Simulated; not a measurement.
## What other settings do to the phonons of BiAs (model cell, started as zinc blende)

Aim: a phonon run on BiAs (model cell, started as zinc blende) at the usual settings, then tests of other inputs against it.

Main program and level: unnamed code; DFT PBEsol, scalar-relativistic, plane waves, PAW.

The structure was built from a prototype and need not be the compound's stable phase.

**1. The structure**

The structure is cubic, space group F-43m (No. 216). The conventional cell has a = 6.598 Å, b = 6.598 Å, c = 6.598 Å, α = 90.00°, β = 90.00°, γ = 90.00°. Nearest to Bi lie 4 As at 2.86 Å. As has 4 Bi at 2.86 Å nearest. Farther neighbours are not listed.

**2. Modes at Γ**

The cell comes from relaxations at this level that are not shown. The zone centre comes first: it holds the modes that light can see, as far as symmetry allows. No field response is asked, since the mesh shows no gap.

Contents of input.yaml:

```yaml
crystal:
  lattice:
    - [0.0, 3.2992007818, 3.2992007818]
    - [3.2992007818, 0.0, 3.2992007818]
    - [3.2992007818, 3.2992007818, 0.0]
  atoms:
    - { symbol: Bi, position: [0.0, 0.0, 0.0] }
    - { symbol: As, position: [0.25, 0.25, 0.25] }
kpoints:
  mp_grid: { grid: [12, 12, 12] }
hamiltonian:
  xc: pbesol
scf:
  occupations: { method: methfessel_paxton, width: 0.15 }
output:
  eigenvalues: true
phonons:
  method: dfpt
```

Started as:

```console
> dft run input.yaml --threads 4 --pin off --max-ram 7168MiB --backend cpu --events-out ev --progress --plain --runs-dir out
```

Numbers of over 12 decimals in the logs are rounded to 6 here.

Output:

```text
zone centre: on kpoints.mp_grid the ground state, and the responses unless they are solved on pairs of k-points, stand on 163 of the mesh's 1728 k-points, reduced under 8 symmetry operations, with k and −k counted as one. Each operation leaves every solved displacement unchanged or reverses it
Engine: dft, aarch64-unknown-linux-gnu
Pseudopotentials: kind: paw
Pseudopotential: Bi, paw, valence charge 15, recommended cutoff 420 eV (normal), Bi.paw
Pseudopotential: As, paw, valence charge 15, recommended cutoff 420 eV (normal), As.paw
Functional definition: PBEsol
  exchange = pbesol_x
  correlation = pbesol_c
Crystal: 2 atoms, lattice volume = 71.822 Å³
Basis set: ecut = 420 eV, 1411 PW (Γ), exchange–correlation on 64×64×64 points (8 copies of the dense FFT grid, shifted against one another)
Bands: 19, of which v1, the nominal top of the filled ones, is band 15 counted from 1 (14 counted from 0)
Symmetry: 24 space group operations
k-points: 163 of 1728 (irreducible under 8 space group operations, time reversal used)
Non-local potential: Bi, projectors of the file, l = 0: 2, l = 1: 2, l = 2: 2, l = 3: 2
Non-local potential: As, projectors of the file, l = 0: 2, l = 1: 2, l = 2: 3, l = 3: 1
PAW form: soft (Blöchl's): semilocal exchange-correlation on the pseudo side does not see the compensation charge
PAW frozen core: Bi, regenerated for the run's functional, and the local potential with it (the file was generated under x = pbe(κ = 0.804, μ = 0.219515), c = pbe(β = 0.066725))
PAW frozen core: As, regenerated for the run's functional, and the local potential with it (the file was generated under x = pbe(κ = 0.804, μ = 0.219515), c = pbe(β = 0.066725))
PAW one-centre angular grid: Bi, 590 points (default); XC on 64 Gauss nodes
PAW one-centre angular grid: As, 590 points (default); XC on 64 Gauss nodes
Initial density: superposition of atomic densities (neutral atoms: chi_scale 0, normalization atom), corrected by the library's trained network
Initial wavefunctions: pseudopotential atomic-orbital guess
Functional: x = pbesol(κ = 0.804, μ = 0.123457), c = pbesol(β = 0.046)
SCF iter   1: F=—  HF=-17054.447192 eV  |F-HF|=—  |Δ(HF+E_count)|=         —  Δρ=1.46e-3  dr2=2.08e-3  ethr=1.77e-3  ⟨swp⟩=5.7  Hψ=15041  notcnv=0
preconditioner: auto → Kerker (q_TF=auto, 2.359 Å⁻¹)  [metal: Δε(μ)=0.039 eV  Ē_g=8.919 eV  σ=0.150 eV  W_gap=0.21  n_scr=14 (ndim 8)  ℏωp=13.9 eV  f_vac=0.122  D(μ)=0.75/eV (n_scr^D=0)]
SCF iter   2: F=—  HF=-17054.445767 eV  |F-HF|=—  |Δ(HF+E_count)|=   1.42e-3  S|Δr|=    0.00e0  Δρ=8.73e-4  dr2=4.86e-4  ethr=6.94e-6  ⟨swp⟩=2.2  Hψ=6815  notcnv=0
SCF iter   3: F=—  HF=-17054.445827 eV  |F-HF|=—  |Δ(HF+E_count)|=   6.02e-5  S|Δr|=    0.00e0  Δρ=2.40e-4  dr2=5.36e-5  ethr=1.62e-6  ⟨swp⟩=2.0  Hψ=4670  notcnv=0
SCF iter   4: F=—  HF=-17054.445854 eV  |F-HF|=—  |Δ(HF+E_count)|=   2.62e-5  S|Δr|=    0.00e0  Δρ=1.08e-4  dr2=1.15e-5  ethr=1.79e-7  ⟨swp⟩=1.9  Hψ=3493  notcnv=0
SCF iter   5: F=—  HF=-17054.445860 eV  |F-HF|=—  |Δ(HF+E_count)|=   6.60e-6  S|Δr|=    0.00e0  Δρ=3.29e-5  dr2=1.85e-6  ethr=3.84e-8  ⟨swp⟩=2.0  Hψ=3592  notcnv=0
SCF iter   6: F=—  HF=-17054.445857 eV  |F-HF|=—  |Δ(HF+E_count)|=   3.58e-6  S|Δr|=    0.00e0  Δρ=1.63e-5  dr2=2.98e-7  ethr=6.17e-9  ⟨swp⟩=2.0  Hψ=5545  notcnv=0
SCF iter   7: F=—  HF=-17054.445857 eV  |F-HF|=—  |Δ(HF+E_count)|=   1.74e-7  S|Δr|=    0.00e0  Δρ=5.56e-6  dr2=2.24e-8  ethr=9.93e-10  ⟨swp⟩=2.0  Hψ=5558  notcnv=0
SCF iter   8: F=—  HF=-17054.445857 eV  |F-HF|=—  |Δ(HF+E_count)|=   3.04e-8  S|Δr|=    0.00e0  Δρ=1.21e-6  dr2=1.13e-9  ethr=7.46e-11  ⟨swp⟩=2.0  Hψ=5567  notcnv=0
SCF iter   9: F=—  HF=-17054.445857 eV  |F-HF|=—  |Δ(HF+E_count)|=   3.79e-9  S|Δr|=    0.00e0  Δρ=2.87e-7  dr2=1.41e-10  ethr=3.76e-12  ⟨swp⟩=2.0  Hψ=5564  notcnv=0
SCF iter  10: F=—  HF=-17054.445857 eV  |F-HF|=—  |Δ(HF+E_count)|=  2.18e-10  S|Δr|=    0.00e0  Δρ=1.22e-7  dr2=2.81e-11  ethr=1.00e-12  ⟨swp⟩=2.0  Hψ=3556  notcnv=0
SCF iter  11: F=-17054.445857 eV  HF=-17054.445857 eV  |F-HF|=3.64e-12  |Δ(HF+E_count)|=  1.82e-11  S|Δr|=    0.00e0  Δρ=3.06e-8  dr2=7.85e-13  ethr=1.00e-12  ⟨swp⟩=6.0  Hψ=12955  notcnv=0
SCF 1 converged in 11 iterations: F = -17054.445857 eV  dr2 = 7.85e-13
  greatest PAW one-centre occupation: 0.999 electrons in one spin orbital (limit 2), on the As atom at site 1 (counted from 0), in its partial waves of l = 2
DFPT response loops at Γ: preconditioner auto → Kerker (q_TF=auto, 2.359 Å⁻¹) (partly filled bands, converged f_vac=0.127); β = 1.00, the filter's whole step (`scf.mixing.beta` (0.50) is not read by the response loops under this deck's `scf.mixing.preconditioner`; to damp them name `kerker` or `kerker_dos`, under which they read `scf.mixing.beta`, and type it under 1.00, their step now; both keys bind the ground state too); Broyden in place of MSR1
SCF converged after 11 iterations
Stability not checked: this state was not tested for a lower state beside it, because cold or Methfessel-Paxton smearing, or corrected tetrahedra, fill the levels in a way that the test cannot read (fill_not_monotonic; see scf.lower_state_search)
Free energy (F): -17054.445857 eV
Harris-Foulkes:  -17054.445857 eV  (|F-HF|=3.64e-12)
Internal energy: -17054.447383 eV  (E = F + TS)
E sigma→0 (E₀):  -17054.446238 eV
Entropy (-TS):   0.001526 eV (0.763 meV/atom)
Fermi energy:    6.855240 eV
--- Per-component energies (eV) ---
  E_band       = -432.782505
  E_kinetic    = 404.291583
  E_local      = -3903.350942  (includes V_loc(G=0)·N_el)
  E_nonlocal   = -106.741186
  E_hartree    = 1724.746635
  E_xc         = -228.350045
  E_vxc        = -222.391083  (∫ρ·V_xc dr)
  E_paw        = -12301.095544  (= ΣΔE_a)
  E_vpaw       = -54.083681  (= ΣTr[D̂ρ^β])
  E_aug_tail   = -0.000453  (compensation charges beyond the density's cutoff)
  E_ewald      = -2645.003612
  E_core_change = 1.056181  (= ΣΔE_core)
  E_smearing   = 0.001526  (= −TS)
  E_closure    = -0.000000  (closes the sum)
  Σ components = -17054.445857   (vs F -17054.445857, Δ=0.00e0)
--- Band table (eV; the first three rows and the last of 163) ---
  k-point 0: bands = [... 11 lower, 0.1391, 5.3027, 5.3027, 5.3027, 7.8575, 7.8575, 7.8575, 10.7680]
  k-point 1: bands = [... 11 lower, -0.0336, 5.2155, 5.2155, 5.2503, 7.9279, 7.9802, 7.9802, 11.1117]
  k-point 2: bands = [... 11 lower, -0.4897, 5.0104, 5.0104, 5.0678, 8.2721, 8.2721, 8.2732, 11.8864]
  k-point 162: bands = [... 11 lower, -3.5899, 3.0564, 3.1118, 7.4594, 8.1725, 9.5225, 10.4422, 13.1510]
--- Phonons (Γ-DFPT): 2 representative perturbations + reference, on 163 of 1728 k-points (Σ response iterations 6) ---
  k mesh reduced under 8 symmetry operations, with k and −k counted as one. Each operation leaves every solved displacement unchanged or reverses it
  ASR residual: 4.998e-5 → 0.000e0 eV/Å²; symmetrization residual: 2.433e-5 eV/Å²
  ASR residual per site (eV/Å²): 5.00e-5 1.88e-5
  Γ frequencies (cm⁻¹): 0.00 0.00 0.00 158.20 158.20 158.20
  non-analytic LO–TO correction: not included (Born effective charges unavailable; polar crystals: no LO–TO splitting at Γ)
```

The job ended after 22 s (4 threads of Arm Neoverse V1, shared host; peak memory 0.96 GiB; 84 s of CPU time).

Numbers from this step:

- volume per atom: 35.91 Å³
- gap on the k-mesh: 0 eV
- sum-rule residual before enforcement: 5.00e-5 eV/Å²
- point group: -43m
- highest optical mode at the zone centre (no LO-TO term): 158.2 cm⁻¹
- lowest optical zone-centre mode: 158.2 cm⁻¹

Patterns of degenerate modes are one choice out of their space. The modes at Γ (shares of kinetic energy by element, %):

| mode | frequency (cm⁻¹) | symmetry | Bi % | As % |
| --- | --- | --- | --- | --- |
| 1 | 0.0 | acoustic | 74 | 26 |
| 2 | 0.0 | acoustic | 74 | 26 |
| 3 | 0.0 | acoustic | 74 | 26 |
| 4 | 158.2 | T2 | 26 | 74 |
| 5 | 158.2 | T2 | 26 | 74 |
| 6 | 158.2 | T2 | 26 | 74 |

Displacements in mode 5 (158.2 cm⁻¹), the largest set to 1:
```
Bi1 -0.36 -0.02  0.00
As2  1.00  0.06  0.00
```

Before it was imposed, the acoustic sum rule was missed by 5.0e-5 eV/Å². Small misses are needed for a sound result but don't prove that mesh and cutoff are converged. The lowest optical mode is real, 158 cm⁻¹.

**3. The dispersion**

Stability and thermal properties need the whole zone. Linear response on a 4×4×4 q mesh gives force constants as far as a supercell of that size would.

input.yaml: that of step 2 with these lines changed.

```diff
@@ -18 +18,8 @@
   method: dfpt
+  qmesh: [4, 4, 4]
+  temperatures: { t_max: 1000, t_step: 50 }
+  qpath:
+    path:
+      - [[0.0, 0.0, 0.0], [-0.5, -0.5, 0.0], [-0.375, -0.375, 0.25]]
+      - [[-0.375, 0.0, 0.375], [0.0, 0.0, 0.0], [0.0, 0.0, 0.5], [-0.5, -0.25, 0.25], [-0.5, -0.5, 0.0]]
+    npoints: 10
```

Output:

```text
Warning: phonons: the dynamical matrix that this run interpolates holds no multipole term above the dipole-dipole one, and a site of this crystal is no centre of inversion, so its interpolated transverse optical and acoustic branches and sound speeds can stay off near Gamma, and the density of states and the thermodynamics with them. What a run solves at a wave vector of phonons.qpoints, Gamma apart, where the deck admits one, is free of this, and under fd what a larger phonons.supercell samples
[...]
Crystal: 2 atoms, lattice volume = 71.822 Å³
Basis set: ecut = 420 eV, 1411 PW (Γ), exchange–correlation on 64×64×64 points (8 copies of the dense FFT grid, shifted against one another)
Bands: 19, of which v1, the nominal top of the filled ones, is band 15 counted from 1 (14 counted from 0)
Symmetry: 24 space group operations
k-points: 72 of 1728 (time reversal used)
[...]
SCF iter   1: F=—  HF=-17054.447067 eV  |F-HF|=—  |Δ(HF+E_count)|=         —  Δρ=1.48e-3  dr2=2.09e-3  ethr=1.77e-3  ⟨swp⟩=5.7  Hψ=6636  notcnv=0
[...]
SCF iter  11: F=-17054.445857 eV  HF=-17054.445857 eV  |F-HF|=0.00e0  |Δ(HF+E_count)|=  1.09e-11  S|Δr|=    0.00e0  Δρ=3.12e-8  dr2=8.53e-13  ethr=1.00e-12  ⟨swp⟩=6.0  Hψ=5706  notcnv=0
SCF 1 converged in 11 iterations: F = -17054.445857 eV  dr2 = 8.53e-13
[...]
iter 1 solved again at ethr=1.49e-7 eV; its pass at ethr=3.10e-3 eV (dr2=4.46e-5 eV) is discarded
SCF iter   1: F=—  HF=-17054.445852 eV  |F-HF|=—  |Δ(HF+E_count)|=         —  Δρ=3.89e-7  dr2=7.79e-11  ethr=1.49e-7  ⟨swp⟩=3.3  Hψ=10508  notcnv=0
eigensolver tolerance schedule: the retry pair's looser diagonalisation over-reported the residual by 572531.77 of it (diagonalisation noise at an unbounded share of the residual, at the tolerance the schedule requests for it); recorded, not acted on — ethr = c·dr2/N_el stays at c = 1.0e-1
[...]
SCF iter   2: F=—  HF=-17054.445857 eV  |F-HF|=—  |Δ(HF+E_count)|=   4.75e-6  S|Δr|=    0.00e0  Δρ=2.33e-7  dr2=2.94e-11  ethr=1.00e-12  ⟨swp⟩=4.0  Hψ=4486  notcnv=0
[...]
SCF iter   4: F=-17054.445857 eV  HF=-17054.445857 eV  |F-HF|=7.28e-12  |Δ(HF+E_count)|=  3.64e-12  S|Δr|=    0.00e0  Δρ=1.08e-7  dr2=6.16e-12  ethr=1.00e-12  ⟨swp⟩=3.5  Hψ=3687  notcnv=0
SCF 2 converged in 4 iterations: F = -17054.445857 eV  dr2 = 6.16e-12
phonons: the bands overlap, so this run is a metal and interpolates without the dipole-dipole term. If the crystal is really an insulator or semiconductor, its LO-TO splitting is missing
NSCF: frozen V_eff on 72 k-points
WARN: eigensolver did not converge in 2 slots of this pass, the one above among them; of largest residual over every band (k=26): 1 band(s) unlocked (lowest unlocked band 18, counted from 0; max residual 1.10e-5 eV among the unlocked bands, 1.10e-5 eV over every band); of lowest unlocked band (k=26): band 18
[...]
DFPT response loops at q = (0, 0, 0) (fractional): preconditioner auto → Kerker (q_TF=auto, 2.359 Å⁻¹) (partly filled bands, converged f_vac=0.127); β = 1.00, the filter's whole step (`scf.mixing.beta` (0.50) is not read by the response loops under this deck's `scf.mixing.preconditioner`; to damp them name `kerker` or `kerker_dos`, under which they read `scf.mixing.beta`, and type it under 1.00, their step now; both keys bind the ground state too); Broyden in place of MSR1
[...]
SCF converged after 11 iterations
[...]
Free energy (F): -17054.445857 eV
[...]
Internal energy: -17054.447383 eV  (E = F + TS)
E sigma→0 (E₀):  -17054.446238 eV
Entropy (-TS):   0.001526 eV (0.763 meV/atom)
Fermi energy:    6.855240 eV
[...]
--- Band table (eV; the first three rows and the last of 72) ---
  k-point 0: bands = [... 11 lower, 0.1391, 5.3027, 5.3027, 5.3027, 7.8575, 7.8575, 7.8575, 10.7680]
  k-point 1: bands = [... 11 lower, -0.0336, 5.2155, 5.2155, 5.2503, 7.9279, 7.9802, 7.9802, 11.1117]
  k-point 2: bands = [... 11 lower, -0.4897, 5.0104, 5.0104, 5.0678, 8.2721, 8.2721, 8.2732, 11.8864]
  k-point 71: bands = [... 11 lower, -3.5899, 3.0564, 3.1118, 7.4594, 8.1725, 9.5225, 10.4422, 13.1510]
--- Phonons (Γ-DFPT): 2 representative perturbations + reference (Σ response iterations 6) ---
  ASR residual: 5.098e-5 → 0.000e0 eV/Å²; symmetrization residual: 2.454e-5 eV/Å²
  ASR residual per site (eV/Å²): 5.10e-5 1.82e-5
  Γ frequencies (cm⁻¹): 0.00 0.00 0.00 158.20 158.20 158.20
--- Phonons (arbitrary-q DFPT): 8 irreducible q on the 4×4×4 mesh ---
  q = [0.0000, 0.0000, 0.0000] (star 1, of the zone-centre solve; hermiticity 9.67e-6, symmetrization 1.22e-11): -0.00 -0.00 0.00 158.20 158.20 158.20
  q = [0.0000, 0.0000, 0.2500] (star 8, 2 solved perturbations on 936 of 1728 k-point pairs; hermiticity 5.80e-6, symmetrization 8.85e-9): -16.20 -16.20 39.83 145.83 150.97 150.97
[...]
q = [0.0000, 0.2500, 0.2500] (star 6, 4 solved perturbations in 1608 linear systems a pass and spin channel, the states on 510 of 1728 k-point pairs; hermiticity 1.04e-5, symmetrization 1.30e-8): -35.66 -35.66 54.83 133.71 133.71 146.48
[...]
sum rule: each row above includes the acoustic sum rule's correction from the zone centre's row sums; it moved no ω² by more than (0.26 cm⁻¹)²
  mesh force constants: q→R imaginary residual 2.01e-18; ASR residual 5.098e-5 → 0.000e0 eV/Å²; symmetrization residual 2.665e-15 eV/Å²
  interpolated dispersion: 62 rows × 6 modes
  density of states and harmonic sums: on the 16×16×16 q-mesh, interpolated from the force constants of a 4×4×4 supercell (no non-analytic term)
  largest difference from the sums on the solved wave vectors: F 6.12e-2 eV, S 7.68e-5 and C_V 1.55e-5 eV/K
  zero-point energy: 0.030416 eV/cell   skipped modes (ω ≤ 0): 196, of them read as no rigid motion or as one in doubt: 193 (1.334e0 modes/cell left out, lowest -35.66 cm⁻¹)   left out of the sums: 2.23e-1 of the cell's modes: C_V's classical limit lies that fraction below 3 k_B per atom; for a crystal, a wire or a layer, F and S can be off by more, and a phonons.interpolated_qmesh denser along its periods is the remedy for the sampling
```

Wall time 9.9 min (4 threads); peak memory 4.3 GiB.

This step gave:

```
sum-rule residual before enforcement                    : 5.10e-5 eV/Å²
lowest frequency on the path                            : -35.66 cm⁻¹
highest frequency on the path or at a solved wavevector : 158.2 cm⁻¹
lowest mode on the q mesh (acoustic modes at Γ apart)   : -35.66 cm⁻¹
```

Frequencies (cm⁻¹) solved at each irreducible wavevector; negative means imaginary. Frequencies by wavevector, by row:

| q in reciprocal lattice units | star | mode 1 | mode 2 | mode 3 | mode 4 | mode 5 | mode 6 |
| --- | --- | --- | --- | --- | --- | --- | --- |
| 0 0 0 | 1 | 0 | 0 | 0 | 158.2 | 158.2 | 158.2 |
| 0 0 0.25 | 8 | -16.2 | -16.2 | 39.8 | 145.8 | 151 | 151 |
| 0 0 -0.5 | 4 | 8.6 | 8.6 | 76.8 | 134 | 148.2 | 148.2 |
| 0 0.25 0.25 | 6 | -35.7 | -35.7 | 54.8 | 133.7 | 133.7 | 146.5 |
| 0 0.25 -0.5 | 24 | -14.1 | -5.5 | 77.1 | 128.2 | 130.8 | 141.5 |
| 0 0.25 -0.25 | 12 | -20.4 | 9.3 | 71 | 137.3 | 142.1 | 144.8 |
| 0 -0.5 -0.5 | 3 | 21.4 | 21.4 | 74.1 | 111.3 | 111.3 | 143.5 |
| 0.25 -0.5 -0.25 | 6 | -23 | 31.4 | 78.9 | 120.9 | 126.8 | 133.6 |

Symmetry leaves 8 wavevectors to solve. The lowest mode among them, the acoustic zeros apart, lies at q = (0, 0.25, 0.25) and is imaginary, 35.7i cm⁻¹, so the energy falls along it.

(Part 1 of 2 ends here.)

[Logs are printed without paths, hosts, clocks, repeated set-up lines and the standing remarks that a program may print on its own settings, such as how far it seeks lower states.]

[Hosts, paths, dates, database ids (printed as entryN), source tags and the programs' standing remarks are cut or masked in the printed files.]
